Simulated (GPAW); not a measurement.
# Settings that the conductance of a Sc chain with one bond drawn out by 1.4 Å needs, part 2 of 4

Wanted: a convergence study of zero-bias transport through a Sc chain with one bond drawn out by 1.4 Å, with run times.

GPAW 26.7.0; GPAW LCAO, PAW setups; Landauer transmission from Green's functions with principal layers (ASE), zero bias.

So far, conductance (G₀): step 2 (base settings) 1.12; step 3 (lead periods between scatterer and principal layer, 8 atoms …) 1.12; step 4 (varying the lead periods between scatterer and principal layer …) 1.13.

## 5. Varying the lead periods between scatterer and principal layer, 16 atoms: buffer = 4

System of this step: Sc chain with one bond drawn out by 1.4 Å. The cell holds 16 atoms: 16 Sc. Cell: a = 9.000 Å, b = 9.000 Å, c = 46.200 Å, α = 90.0°, β = 90.0°, γ = 90.0°. Regions: left lead, 8 atoms (8 Sc); right lead, 8 atoms (8 Sc). Vacuum lies along a and b. The structure is stacked along c, and the current runs across the ab planes.

The input, run.py:

```python
import json
import numpy as np
from ase import Atoms
from ase.transport.calculators import TransportCalculator
from gpaw import GPAW, FermiDirac
from gpaw.lcao.tools import get_lcao_hamiltonian
from scipy.linalg import eigh

# The junction with lead layers at both ends, along the third cell vector
device = Atoms(
    ['Sc', 'Sc', 'Sc', 'Sc', 'Sc', 'Sc', 'Sc', 'Sc', 'Sc', 'Sc', 'Sc', 'Sc', 'Sc', 'Sc', 'Sc', 'Sc'],
    positions=[
        [4.50000, 4.50000, 1.40000],
        [4.50000, 4.50000, 4.20000],
        [4.50000, 4.50000, 7.00000],
        [4.50000, 4.50000, 9.80000],
        [4.50000, 4.50000, 12.60000],
        [4.50000, 4.50000, 15.40000],
        [4.50000, 4.50000, 18.20000],
        [4.50000, 4.50000, 21.00000],
        [4.50000, 4.50000, 25.20000],
        [4.50000, 4.50000, 28.00000],
        [4.50000, 4.50000, 30.80000],
        [4.50000, 4.50000, 33.60000],
        [4.50000, 4.50000, 36.40000],
        [4.50000, 4.50000, 39.20000],
        [4.50000, 4.50000, 42.00000],
        [4.50000, 4.50000, 44.80000]],
    cell=[[9.0, 0.0, 0.0], [0.0, 9.0, 0.0], [0.0, 0.0, 46.2]],
    pbc=True)

# One principal layer of the lead: the first 4 atoms of the device
lead = Atoms(
    ['Sc', 'Sc', 'Sc', 'Sc'],
    positions=[
        [4.50000, 4.50000, 1.40000],
        [4.50000, 4.50000, 4.20000],
        [4.50000, 4.50000, 7.00000],
        [4.50000, 4.50000, 9.80000]],
    cell=[[9.0, 0.0, 0.0], [0.0, 9.0, 0.0], [0.0, 0.0, 11.2]],
    pbc=True)

settings = dict(mode='lcao', basis='dzp', xc='LDA', h=0.2,
                occupations=FermiDirac(0.1), maxiter=250,
                mixer=dict(beta=0.1, nmaxold=8, weight=100.0),
                convergence=dict(density=0.0001))
energies = np.arange(-3, 3 + 1e-9, 0.075)
eta = 0.0001
n1, n2 = 1, 1
# k and -k transmit alike, so half of the mesh across the current serves
mesh = [(i, j) for i in range(n1) for j in range(n2) if (i, j) <= (-i % n1, -j % n2)]
weights = np.array([1 if (i, j) == (-i % n1, -j % n2) else 2 for i, j in mesh]) / (n1 * n2)


def ground_state(atoms, size, txt):
    atoms.calc = GPAW(kpts={'size': size, 'gamma': True}, symmetry={'tolerance': 1e-3}, txt=txt, **settings)
    atoms.get_potential_energy()
    return atoms.calc.get_fermi_level()


def blocks(atoms, fermi, points, nz, cells):
    """H - E_F S and S between cell 0 and the cells above it, at each point across the current."""
    kz = np.arange(nz) / nz
    calc = atoms.calc.fixed_density(kpts=[(*k, z) for k in points for z in kz], symmetry='off', txt=None)
    H, S = get_lcao_hamiltonian(calc)
    H = (H - fermi * S).reshape(len(H), len(points), nz, *S.shape[1:])
    S = S.reshape(H.shape[1:])
    phases = [np.exp(-2j * np.pi * kz * R) / nz for R in cells]
    return [(np.einsum('skzij,z->ksij', H, p), np.einsum('kzij,z->kij', S, p)) for p in phases]


def pair(a, b):
    return np.block([[a, b], [b.T.conj(), a]])


def count_channels(h, s, cells, nk=240):
    """Half the number of times that the lead's bands cross each energy, unfolded to its shortest repeat."""
    b = len(h) // cells
    bands = []
    for k in (np.arange(nk + 1) + 0.5) / nk:
        hk, sk = h[:b, :b].copy(), s[:b, :b].copy()
        for R in range(1, cells):
            phase, block = np.exp(2j * np.pi * k * R), slice(R * b, (R + 1) * b)
            hk += h[:b, block] * phase + (h[:b, block] * phase).T.conj()
            sk += s[:b, block] * phase + (s[:b, block] * phase).T.conj()
        bands.append(eigh(hk, sk, eigvals_only=True))
    below = np.array(bands)[:, :, None] < energies
    return (below[1:] != below[:-1]).sum((0, 1)) / 2


fermi_lead = ground_state(lead, (1, 1, 10), 'lead.txt')
fermi_device = ground_state(device, (1, 1, 2), 'device.txt')
T, channels, eigen, tail, misfit, shifts = [], [], [], 0.0, 0.0, []
for first in range(0, len(mesh), 771):
    points = [(i / n1, j / n2) for i, j in mesh[first:first + 771]]
    (H0k, S0k), (H1k, S1k), (H2k, _) = blocks(lead, fermi_lead, points, 5, range(3))
    [(Hk, Sk)] = blocks(device, fermi_device, points, 2, [0])
    tail = max(tail, abs(H2k).max())
    for H0, S0, H1, S1, H, S in zip(H0k, S0k, H1k, S1k, Hk, Sk):
        n = len(S0)
        # Shift the lead onto the potential of the device's first layer
        shift = ((H[:, 0, 0] - H0[:, 0, 0]) / S0[0, 0]).real.mean()
        shifts.append(shift)
        misfit = max(misfit, abs(H[:, :n, :n] - H0 - shift * S0).max())
        Tk, Ck, Ek = [], [], []
        for s in range(len(H)):
            t = s % len(H0)  # a lead without moments serves both spins
            h1, s1 = pair(H0[t] + shift * S0, H1[t] + shift * S1), pair(S0, S1)
            leads = dict(h1=h1, s1=s1, energies=energies, eta=eta, eta1=eta, eta2=eta)
            calc = TransportCalculator(h=H[s], s=S, eigenchannels=0, **leads)
            Tk.append(calc.get_transmission())
            Ck.append(count_channels(h1, s1, 8))
        T.append(Tk)
        channels.append(Ck)
        eigen.append(Ek)
T, channels = np.array(T), np.array(channels)
mean, open_channels = np.einsum('kse,k->se', T, weights), np.einsum('kse,k->se', channels, weights)

print(f'basis functions: device {len(S)}, principal layer {n}')
print(f'Fermi level: lead {fermi_lead:.4f} eV, device {fermi_device:.4f} eV; lead shifted by {np.mean(shifts):.4f} eV')
print(f'largest coupling past the next layer {tail:.2e} eV, largest misfit of the first layer {misfit:.3f} eV')
print('  E-E_F (eV)   ' + 'T (one spin)  channels')
for e, t, c in zip(energies, mean.T, open_channels.T):
    print(f'{e:10.3f}  ', *[f'{x:11.4e}' for x in t], *[f'{x:9.4f}' for x in c])

kT = 8.617333e-5 * 500
fine = np.linspace(energies[0], energies[-1], 4001)
both = np.exp(np.interp(fine, energies, np.log(np.maximum(mean.sum(0) * 2 / len(mean), 1e-30))))
fermi = lambda mu: 1 / (1 + np.exp(np.clip((fine - mu) / kT, -200, 200)))
slope = fermi(0) * (1 - fermi(0)) / kT
G = np.trapezoid(both * slope, fine) / 2
seebeck = -np.trapezoid(both * slope * fine, fine) / (2 * G * 500) * 1e6
print(f'conductance at 500 K: {G:.5g} G0 a cell; thermopower {seebeck:.4g} uV/K')
bias = [0.1, 0.2, 0.5, 1.0, 1.5, 2.0]
current = [38.74 * np.trapezoid(both * (fermi(V / 2) - fermi(-V / 2)), fine) for V in bias]
for V, I in zip(bias, current):
    print(f'current from the zero-bias T(E) at {V} V: {I:.5g} uA')
zero = abs(energies).argmin()
json.dump(dict(energies=energies.tolist(), T=mean.tolist(), channels=open_channels.tolist(), G=G, seebeck=seebeck,
               bias=bias, current=current, tail=tail, misfit=misfit, shift=np.mean(shifts), n_device=len(S), n_lead=n,
               fermi=[fermi_lead, fermi_device], energy=device.get_potential_energy(),
               moments=device.get_magnetic_moments().tolist(), mesh=mesh, weights=weights.tolist(),
               T_k=T[:, :, zero].tolist(), eigen=np.array(eigen[0]).tolist()), open('result.json', 'w'))
```

On the command line:

```
$ OMP_NUM_THREADS=1 OPENBLAS_NUM_THREADS=2 python run.py
```

Output:

```text
basis functions: device 464, principal layer 116
Fermi level: lead -1.7955 eV, device -1.8266 eV; lead shifted by -0.0005 eV
largest coupling past the next layer 2.21e-08 eV, largest misfit of the first layer 0.006 eV
  E-E_F (eV)   T (one spin)  [channel counts left out]
    -3.000    5.3230e-12
    -2.925    5.1469e-12
    -2.850    4.8798e-12
[...]
2.925    1.6512e+00
     3.000    1.7555e+00
conductance at 500 K: 1.1232 G0 a cell; thermopower -11.44 uV/K
current from the zero-bias T(E) at 0.1 V: 8.6884 uA
current from the zero-bias T(E) at 0.2 V: 17.3 uA
current from the zero-bias T(E) at 0.5 V: 42.293 uA
current from the zero-bias T(E) at 1.0 V: 81.506 uA
current from the zero-bias T(E) at 1.5 V: 118.66 uA
current from the zero-bias T(E) at 2.0 V: 154.47 uA
```

Elapsed: 8 min, on 2 threads of Intel Xeon Platinum 8259CL at 2.50GHz (Skylake/Cascade Lake), shared host; peak memory 1.6 GiB.

The conductance equals that of the base run to 0.2 %. Couplings past the next layer reach 2.2e-8 eV, small enough to drop; the matrix elements of the cell's first layer differ from the bulk lead's by up to 0.0060 eV. That layer keeps its own values in the calculation, and only beyond it is the lead taken as perfect.

## 6. Lead periods between scatterer and principal layer, 20 atoms: buffer = 6

System of this step: Sc chain with one bond drawn out by 1.4 Å. The cell holds 20 atoms: 20 Sc. Cell: a = 9.000 Å, b = 9.000 Å, c = 57.400 Å, α = 90.0°, β = 90.0°, γ = 90.0°. Regions: left lead, 10 atoms (10 Sc); right lead, 10 atoms (10 Sc). Vacuum lies along a and b. The structure is stacked along c, and the current runs across the ab planes.

Changes to run.py since step 5:

```diff
@@ -10,3 +10,3 @@
 device = Atoms(
-    ['Sc', 'Sc', 'Sc', 'Sc', 'Sc', 'Sc', 'Sc', 'Sc', 'Sc', 'Sc', 'Sc', 'Sc', 'Sc', 'Sc', 'Sc', 'Sc'],
+    ['Sc', 'Sc', 'Sc', 'Sc', 'Sc', 'Sc', 'Sc', 'Sc', 'Sc', 'Sc', 'Sc', 'Sc', 'Sc', 'Sc', 'Sc', 'Sc', 'Sc', 'Sc', 'Sc', 'Sc'],
     positions=[
@@ -20,4 +20,4 @@
         [4.50000, 4.50000, 21.00000],
-        [4.50000, 4.50000, 25.20000],
-        [4.50000, 4.50000, 28.00000],
+        [4.50000, 4.50000, 23.80000],
+        [4.50000, 4.50000, 26.60000],
         [4.50000, 4.50000, 30.80000],
@@ -27,4 +27,8 @@
         [4.50000, 4.50000, 42.00000],
-        [4.50000, 4.50000, 44.80000]],
-    cell=[[9.0, 0.0, 0.0], [0.0, 9.0, 0.0], [0.0, 0.0, 46.2]],
+        [4.50000, 4.50000, 44.80000],
+        [4.50000, 4.50000, 47.60000],
+        [4.50000, 4.50000, 50.40000],
+        [4.50000, 4.50000, 53.20000],
+        [4.50000, 4.50000, 56.00000]],
+    cell=[[9.0, 0.0, 0.0], [0.0, 9.0, 0.0], [0.0, 0.0, 57.4]],
     pbc=True)
```

Output:

```text
basis functions: device 580, principal layer 116
Fermi level: lead -1.7955 eV, device -1.8193 eV; lead shifted by 0.0002 eV
largest coupling past the next layer 2.21e-08 eV, largest misfit of the first layer 0.005 eV
  E-E_F (eV)   T (one spin)  [channel counts left out]
    -3.000    5.9458e-13
    -2.925    5.6582e-13
    -2.850    5.2419e-13
[...]
2.925    1.6509e+00
     3.000    1.7565e+00
conductance at 500 K: 1.1227 G0 a cell; thermopower -11.32 uV/K
current from the zero-bias T(E) at 0.1 V: 8.6836 uA
current from the zero-bias T(E) at 0.2 V: 17.287 uA
current from the zero-bias T(E) at 0.5 V: 42.261 uA
current from the zero-bias T(E) at 1.0 V: 81.439 uA
current from the zero-bias T(E) at 1.5 V: 118.57 uA
current from the zero-bias T(E) at 2.0 V: 154.35 uA
```

Elapsed: 14 min, on 2 threads; peak memory 1.9 GiB.

One spin. Transmission, zone mean against energy, zero at the Fermi level:

| energy (eV) | transmission, zone mean |
| --- | --- |
| -3.00 | 0 |
| -2.77 | 0 |
| -2.55 | 0.00620 |
| -2.40 | 0.110 |
| -2.17 | 0.305 |
| -1.95 | 0.517 |
| -1.73 | 0.664 |
| -1.57 | 0.721 |
| -1.35 | 0.773 |
| -1.12 | 0.799 |
| -0.90 | 0.813 |
| -0.75 | 0.824 |
| -0.53 | 0.838 |
| -0.30 | 0.871 |
| -0.07 | 1.01 |
| 0.00 | 1.15 |
| 0.07 | 1.22 |
| 0.15 | 1.23 |
| 0.30 | 1.19 |
| 0.53 | 1.12 |
| 0.75 | 1.04 |
| 0.90 | 1.03 |
| 1.12 | 1.02 |
| 1.35 | 1.01 |
| 1.57 | 0.940 |
| 1.73 | 0.889 |
| 1.80 | 0.994 |
| 1.95 | 0.554 |
| 2.17 | 0.0165 |
| 2.40 | 1.4e-12 |
| 2.55 | 0 |
| 2.77 | 0 |
| 3.00 | 1.76 |

The conductance equals that of the base run to 0.2 %. Couplings past the next layer reach 2.2e-8 eV, small enough to drop; the matrix elements of the cell's first layer differ from the bulk lead's by up to 0.0046 eV. That layer keeps its own values in the calculation, and only beyond it is the lead taken as perfect.

## 7. Convergence in the lead periods between scatterer and principal layer

The runs and the base run on one axis.

This step: convergence of the conductance (GPAW 26.7.0).

Table of conductance by lead periods between scatterer and principal layer:

| lead periods between scatterer and principal layer | conductance (G₀) |
| --- | --- |
| 0.00 | 1.12 |
| 1.00 | 1.13 |
| 2.00 | 1.12 |
| 4.00 | 1.12 |
| 6.00 | 1.12 |

## 8. Varying the grid spacing

The real-space grid carries density and potential; a coarse one breaks translation symmetry along the lead and scatters electrons that should pass.

This step: GPAW LCAO, PAW setups; Landauer transmission from Green's functions with principal layers (ASE), zero bias (GPAW 26.7.0).

System of this step: Sc chain with one bond drawn out by 1.4 Å. The cell holds 12 atoms: 12 Sc. Its edges and angles: a = 9.000 Å, b = 9.000 Å, c = 35.000 Å, α = 90.0°, β = 90.0°, γ = 90.0°. Regions: left lead, 6 atoms (6 Sc); right lead, 6 atoms (6 Sc). Vacuum lies along a and b. The structure is stacked along c, and the current runs across the ab planes.

Changes to run.py since step 6:

```diff
@@ -10,3 +10,3 @@
 device = Atoms(
-    ['Sc', 'Sc', 'Sc', 'Sc', 'Sc', 'Sc', 'Sc', 'Sc', 'Sc', 'Sc', 'Sc', 'Sc', 'Sc', 'Sc', 'Sc', 'Sc', 'Sc', 'Sc', 'Sc', 'Sc'],
+    ['Sc', 'Sc', 'Sc', 'Sc', 'Sc', 'Sc', 'Sc', 'Sc', 'Sc', 'Sc', 'Sc', 'Sc'],
     positions=[
@@ -18,17 +18,9 @@
         [4.50000, 4.50000, 15.40000],
-        [4.50000, 4.50000, 18.20000],
-        [4.50000, 4.50000, 21.00000],
-        [4.50000, 4.50000, 23.80000],
-        [4.50000, 4.50000, 26.60000],
+        [4.50000, 4.50000, 19.60000],
+        [4.50000, 4.50000, 22.40000],
+        [4.50000, 4.50000, 25.20000],
+        [4.50000, 4.50000, 28.00000],
         [4.50000, 4.50000, 30.80000],
-        [4.50000, 4.50000, 33.60000],
-        [4.50000, 4.50000, 36.40000],
-        [4.50000, 4.50000, 39.20000],
-        [4.50000, 4.50000, 42.00000],
-        [4.50000, 4.50000, 44.80000],
-        [4.50000, 4.50000, 47.60000],
-        [4.50000, 4.50000, 50.40000],
-        [4.50000, 4.50000, 53.20000],
-        [4.50000, 4.50000, 56.00000]],
-    cell=[[9.0, 0.0, 0.0], [0.0, 9.0, 0.0], [0.0, 0.0, 57.4]],
+        [4.50000, 4.50000, 33.60000]],
+    cell=[[9.0, 0.0, 0.0], [0.0, 9.0, 0.0], [0.0, 0.0, 35.0]],
     pbc=True)
@@ -46,3 +38,3 @@
 
-settings = dict(mode='lcao', basis='dzp', xc='LDA', h=0.2,
+settings = dict(mode='lcao', basis='dzp', xc='LDA', h=0.3,
                 occupations=FermiDirac(0.1), maxiter=250,
@@ -95,3 +87,3 @@
 fermi_lead = ground_state(lead, (1, 1, 10), 'lead.txt')
-fermi_device = ground_state(device, (1, 1, 2), 'device.txt')
+fermi_device = ground_state(device, (1, 1, 3), 'device.txt')
 T, channels, eigen, tail, misfit, shifts = [], [], [], 0.0, 0.0, []
```

Output:

```text
basis functions: device 348, principal layer 116
Fermi level: lead -1.7936 eV, device -1.8370 eV; lead shifted by 0.0014 eV
largest coupling past the next layer 2.21e-08 eV, largest misfit of the first layer 0.021 eV
  E-E_F (eV)   T (one spin)  [channel counts left out]
    -3.000    5.6418e-11
    -2.925    5.5625e-11
    -2.850    5.4287e-11
    -2.775    5.0857e-11
    -2.700    3.6212e-11
    -2.625   -1.2399e-10
    -2.550    9.1771e-03
    -2.475    5.7832e-02
    -2.400    1.1456e-01
    -2.325    1.7454e-01
    -2.250    2.3924e-01
    -2.175    3.0907e-01
    -2.100    3.8231e-01
    -2.025    4.5410e-01
    -1.950    5.2034e-01
    -1.875    5.7819e-01
[...]
2.475    3.1421e-11
     2.550    3.0619e-11
     2.625    3.1103e-11
     2.700    3.2900e-11
     2.775    6.5785e-11
     2.850    4.0724e-07
     2.925    1.5958e+00
     3.000    1.7876e+00
conductance at 500 K: 1.1241 G0 a cell; thermopower -11.6 uV/K
current from the zero-bias T(E) at 0.1 V: 8.6948 uA
current from the zero-bias T(E) at 0.2 V: 17.31 uA
current from the zero-bias T(E) at 0.5 V: 42.318 uA
current from the zero-bias T(E) at 1.0 V: 81.544 uA
current from the zero-bias T(E) at 1.5 V: 118.66 uA
current from the zero-bias T(E) at 2.0 V: 154.44 uA
```

It took 1.9 min on 2 threads; peak memory 0.55 GiB.

Numbers from this step:

```
conductance                                 : 1.124 G₀
largest misfit of the first principal layer : 0.02094 eV
shift that aligns the lead                  : 0.001396 eV
basis functions of the junction             : 348
transmission at the Fermi level (one spin)  : 1.151
```

One spin. The transmission, zone mean by energy, zero at the Fermi level:

| energy (eV) | transmission, zone mean |
| --- | --- |
| -3.00 | 5.6e-11 |
| -2.85 | 5.4e-11 |
| -2.70 | 3.6e-11 |
| -2.55 | 0.00918 |
| -2.33 | 0.175 |
| -2.17 | 0.309 |
| -2.02 | 0.454 |
| -1.88 | 0.578 |
| -1.73 | 0.666 |
| -1.57 | 0.724 |
| -1.35 | 0.773 |
| -1.20 | 0.790 |
| -1.05 | 0.802 |
| -0.90 | 0.812 |
| -0.75 | 0.823 |
| -0.60 | 0.834 |
| -0.38 | 0.848 |
| -0.23 | 0.878 |
| -0.07 | 1.01 |
| 0.00 | 1.15 |
| 0.07 | 1.23 |
| 0.15 | 1.24 |
| 0.23 | 1.21 |
| 0.38 | 1.16 |
| 0.60 | 1.10 |
| 0.75 | 1.04 |
| 0.90 | 1.03 |
| 1.05 | 1.02 |
| 1.20 | 1.01 |
| 1.35 | 1.01 |
| 1.57 | 0.932 |
| 1.73 | 0.896 |
| 1.80 | 0.996 |
| 1.88 | 0.877 |
| 2.02 | 0.238 |
| 2.17 | 0.0142 |
| 2.33 | 0.00224 |
| 2.55 | 3.1e-11 |
| 2.70 | 3.3e-11 |
| 2.85 | 4.1e-7 |
| 3.00 | 1.79 |

Not self-consistent under bias; the bias window is split evenly. Table of current through one cell, from the zero-bias transmission by bias:

| bias (V) | current through one cell, from the zero-bias transmission (μA) |
| --- | --- |
| 0.100 | 8.69 |
| 0.200 | 17.3 |
| 0.500 | 42.3 |
| 1.000 | 81.5 |
| 1.500 | 119 |
| 2.000 | 154 |

The conductance equals that of the base run to 0.2 %.

## 9. Varying the grid spacing

Changes to run.py since step 8:

```diff
@@ -38,3 +38,3 @@
 
-settings = dict(mode='lcao', basis='dzp', xc='LDA', h=0.3,
+settings = dict(mode='lcao', basis='dzp', xc='LDA', h=0.26,
                 occupations=FermiDirac(0.1), maxiter=250,
```

Output:

```text
basis functions: device 348, principal layer 116
Fermi level: lead -1.7953 eV, device -1.8376 eV; lead shifted by 0.0012 eV
largest coupling past the next layer 2.21e-08 eV, largest misfit of the first layer 0.021 eV
  E-E_F (eV)   T (one spin)  [channel counts left out]
    -3.000    5.6566e-11
    -2.925    5.5783e-11
    -2.850    5.4497e-11
    -2.775    5.1329e-11
    -2.700    3.8441e-11
    -2.625   -8.5921e-11
    -2.550    7.2898e-03
    -2.475    5.5288e-02
    -2.400    1.1102e-01
    -2.325    1.7091e-01
    -2.250    2.3618e-01
    -2.175    3.0701e-01
    -2.100    3.8050e-01
    -2.025    4.5252e-01
    -1.950    5.1873e-01
    -1.875    5.7650e-01
[...]
2.475    3.1951e-11
     2.550    3.1123e-11
     2.625    3.1627e-11
     2.700    3.3564e-11
     2.775    7.6273e-11
     2.850    2.7203e-06
     2.925    1.6449e+00
     3.000    1.7609e+00
conductance at 500 K: 1.1227 G0 a cell; thermopower -11.39 uV/K
current from the zero-bias T(E) at 0.1 V: 8.6849 uA
current from the zero-bias T(E) at 0.2 V: 17.295 uA
current from the zero-bias T(E) at 0.5 V: 42.311 uA
current from the zero-bias T(E) at 1.0 V: 81.557 uA
current from the zero-bias T(E) at 1.5 V: 118.7 uA
current from the zero-bias T(E) at 2.0 V: 154.51 uA
```

Elapsed: 3.2 min, on 2 threads; peak memory 0.82 GiB.

This step gave:

| Item | Value |
| --- | --- |
| conductance | 1.123 G₀ |
| largest misfit of the first principal layer | 0.02072 eV |
| shift that aligns the lead | 0.001231 eV |
| transmission at the Fermi level (one spin) | 1.148 |

One spin. Table of transmission, zone mean by energy, zero at the Fermi level:

| energy (eV) | transmission, zone mean |
| --- | --- |
| -3.00 | 5.7e-11 |
| -2.77 | 5.1e-11 |
| -2.55 | 0.00729 |
| -2.40 | 0.111 |
| -2.17 | 0.307 |
| -1.95 | 0.519 |
| -1.73 | 0.665 |
| -1.57 | 0.723 |
| -1.35 | 0.774 |
| -1.12 | 0.798 |
| -0.90 | 0.813 |
| -0.75 | 0.824 |
| -0.53 | 0.840 |
| -0.30 | 0.879 |
| -0.07 | 1.01 |
| 0.00 | 1.15 |
| 0.07 | 1.22 |
| 0.15 | 1.24 |
| 0.30 | 1.19 |
| 0.53 | 1.12 |
| 0.75 | 1.04 |
| 0.90 | 1.03 |
| 1.12 | 1.02 |
| 1.35 | 1.01 |
| 1.57 | 0.944 |
| 1.73 | 0.889 |
| 1.80 | 0.995 |
| 1.95 | 0.550 |
| 2.17 | 0.0154 |
| 2.40 | 6.0e-11 |
| 2.55 | 3.1e-11 |
| 2.77 | 7.6e-11 |
| 3.00 | 1.76 |

Not self-consistent under bias; the bias window is split evenly. Table of current through one cell, from the zero-bias transmission by bias:

| bias (V) | current through one cell, from the zero-bias transmission (μA) |
| --- | --- |
| 0.100 | 8.68 |
| 0.200 | 17.3 |
| 0.500 | 42.3 |
| 1.000 | 81.6 |
| 1.500 | 119 |
| 2.000 | 155 |

The conductance equals that of the base run to 0.2 %.

## 10. Grid spacing: h = 0.22

Changes to run.py since step 9:

```diff
@@ -38,3 +38,3 @@
 
-settings = dict(mode='lcao', basis='dzp', xc='LDA', h=0.26,
+settings = dict(mode='lcao', basis='dzp', xc='LDA', h=0.22,
                 occupations=FermiDirac(0.1), maxiter=250,
```

Output:

```text
basis functions: device 348, principal layer 116
Fermi level: lead -1.7953 eV, device -1.8379 eV; lead shifted by 0.0013 eV
largest coupling past the next layer 2.21e-08 eV, largest misfit of the first layer 0.021 eV
  E-E_F (eV)   T (one spin)  [channel counts left out]
    -3.000    5.6638e-11
    -2.925    5.5870e-11
    -2.850    5.4616e-11
[...]
2.925    1.6603e+00
     3.000    1.7537e+00
conductance at 500 K: 1.1223 G0 a cell; thermopower -11.34 uV/K
current from the zero-bias T(E) at 0.1 V: 8.6817 uA
current from the zero-bias T(E) at 0.2 V: 17.291 uA
current from the zero-bias T(E) at 0.5 V: 42.312 uA
current from the zero-bias T(E) at 1.0 V: 81.567 uA
current from the zero-bias T(E) at 1.5 V: 118.72 uA
current from the zero-bias T(E) at 2.0 V: 154.54 uA
```

Run time: 4.1 min. Hardware: 2 threads; peak memory 1 GiB.

The conductance equals that of the base run to 0.2 %.

(Continued in part 3 of 4.)

[Logs are printed without paths, hosts, clocks, repeated set-up lines and the standing remarks that a program may print on its own settings, such as how far it seeks lower states.]

[Hosts, paths, dates, database ids (printed as entryN), source tags and the programs' standing remarks are cut or masked in the printed files.]
